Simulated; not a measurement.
Entries from a set of simulations; values are calculated unless marked as measured.

## Simulated STM of Au(211)

The cell holds 11 atoms: 11 Au. Cell: a = 2.885 Å, b = 7.067 Å, c = 25.328 Å, α = 90.0°, β = 90.0°, γ = 90.0°. Vacuum lies along c.

```xyz
11
Lattice="2.8850 0.0000 0.0000 0.0000 7.0668 0.0000 0.0000 0.0000 25.3283" Properties=species:S:1:pos:R:3
Au    1.4425    0.0000    8.5000
Au    0.0000    4.7112    9.3328
Au    1.4425    2.3556   10.1657
Au    0.0000    0.0185   11.0843
Au    1.4425    4.6701   11.9594
Au    0.0000    2.2804   12.8432
Au    1.4425   -0.0736   13.7017
Au    0.0000    4.5648   14.5206
Au    1.4425    2.2473   15.5966
Au    0.0000   -0.0384   16.3661
Au    1.4425    4.6921   17.0206
```

| Item | Value |
| --- | --- |
| method | plane-wave DFT, PBE, built-in PAW; Tersoff-Hamann images (and 3 further levels or steps) |
| program | unnamed code |
| settings of one run | cutoff 420 eV, 20×10×1 k-mesh, Fermi-Dirac occupations, smearing width 0.05 eV, surface Au(211), biases (-0.1, -0.5, -1, 0.1, 0.5, 1) V, heights (3, 5) Å |
| cost | 6 runs, 21 min in all on 4 threads of Arm Neoverse V1, shared host (the runs of this entry) |
| notes | The program’s warnings: xc potential rough in thin density. Windows of 0.1 eV or less hold few states of the mesh, so their images are sensitive to sampling. The in-plane cell was held at the value typed in, not relaxed. Spin-orbit coupling is left out, which matters for the bands of elements this heavy. |
| work function | 5.11 eV |
| filled states, sample bias -0.1 V, setpoint the mean density at 3 Å | corrugation 0.89 Å, highest over Au |
| filled states, sample bias -0.1 V, setpoint the mean density at 5 Å | corrugation 0.57 Å, highest over Au |
| filled states, sample bias -0.5 V, setpoint the mean density at 3 Å | corrugation 0.81 Å, highest over Au |
| filled states, sample bias -0.5 V, setpoint the mean density at 5 Å | corrugation 0.47 Å, highest over Au |
| filled states, sample bias -1 V, setpoint the mean density at 3 Å | corrugation 0.87 Å, highest over Au |
| filled states, sample bias -1 V, setpoint the mean density at 5 Å | corrugation 0.51 Å, highest over Au |
| empty states, sample bias +0.1 V, setpoint the mean density at 3 Å | corrugation 0.83 Å, highest over Au |
| empty states, sample bias +0.1 V, setpoint the mean density at 5 Å | corrugation 0.60 Å, highest over Au |
| empty states, sample bias +0.5 V, setpoint the mean density at 3 Å | corrugation 0.98 Å, highest over Au |
| empty states, sample bias +0.5 V, setpoint the mean density at 5 Å | corrugation 0.67 Å, highest over Au |
| empty states, sample bias +1 V, setpoint the mean density at 3 Å | corrugation 1.2 Å, highest over Au |
| empty states, sample bias +1 V, setpoint the mean density at 5 Å | corrugation 0.79 Å, highest over Au |

The bright spots lie over Au in the filled states and over Au in the empty states, with corrugations from 0.47 to 1.2 Å. Between 3 and 5 Å the density falls as exp(−2κz) with κ from 1.14 to 1.26 Å⁻¹, so the current drops by a factor of 9.7 to 12 per ångström.

[Logs are printed without paths, hosts, clocks, repeated set-up lines and the standing remarks that a program may print on its own settings, such as how far it seeks lower states.]

[Hosts, paths, dates, database ids (printed as entryN), source tags and the programs' standing remarks are cut or masked in the printed files.]
